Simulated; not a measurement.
```xyz
23
Lattice="2.734 0.000 0.000 -1.367 2.368 0.000 0.000 0.000 65.843" Properties=species:S:1:pos:R:3 subject="Os(0001) / 6.0 Å vacuum / Tc(0001): current against voltage" method="plane-wave DFT, PBE, PAW files; density and current solved under bias between two reservoirs (Landauer), atoms on ideal sites; PAW set dft+soft_1 (and 1 further level or step)" program="unnamed code" settings_of_one_run="cutoff 500 eV, 8×8×1 k-mesh, Fermi-Dirac occupations, smearing width 0.1 eV, left face Os(0001), right face Tc(0001), gap 6 A, plane to plane, PAW set dft+soft 1" cost="1 run, 24 min in all on 4 threads of Arm Neoverse V1, shared host (the runs of this entry)" notes="The program’s warnings: xc potential rough in thin density. Spin-orbit coupling is left out, which matters for Os." conductance_at_0_v="1.5e13 S/m²" current_density_at_minus_1p6_v="-1.89e13 A/m²" current_density_at_minus_0p8_v="-1.16e13 A/m²" current_density_at_0p8_v="2.28e13 A/m²" current_density_at_1p6_v="3.42e13 A/m²" voltage_drop_at_1p6_v="1.57 V"
Os    0.000    1.579    7.000
Os    1.367    0.789    9.160
Os    0.000    1.579   11.320
Os    1.367    0.789   13.480
Os    0.000    1.579   15.639
Os    1.367    0.789   17.799
Os    0.000    1.579   19.959
Os    1.367    0.789   22.119
Os    0.000    1.579   24.279
Os    1.367    0.789   26.439
Os    0.000    1.579   28.598
Os    1.367    0.789   30.758
Tc    1.367    0.789   36.758
Tc    0.000    1.579   38.967
Tc    1.367    0.789   41.175
Tc    0.000    1.579   43.384
Tc    1.367    0.789   45.592
Tc    0.000    1.579   47.801
Tc    1.367    0.789   50.009
Tc    0.000    1.579   52.218
Tc    1.367    0.789   54.426
Tc    0.000    1.579   56.635
Tc    1.367    0.789   58.843
```

[Logs are printed without paths, hosts, clocks, repeated set-up lines and the standing remarks that a program may print on its own settings, such as how far it seeks lower states.]

[Hosts, paths, dates, database ids (printed as entryN), source tags and the programs' standing remarks are cut or masked in the printed files.]
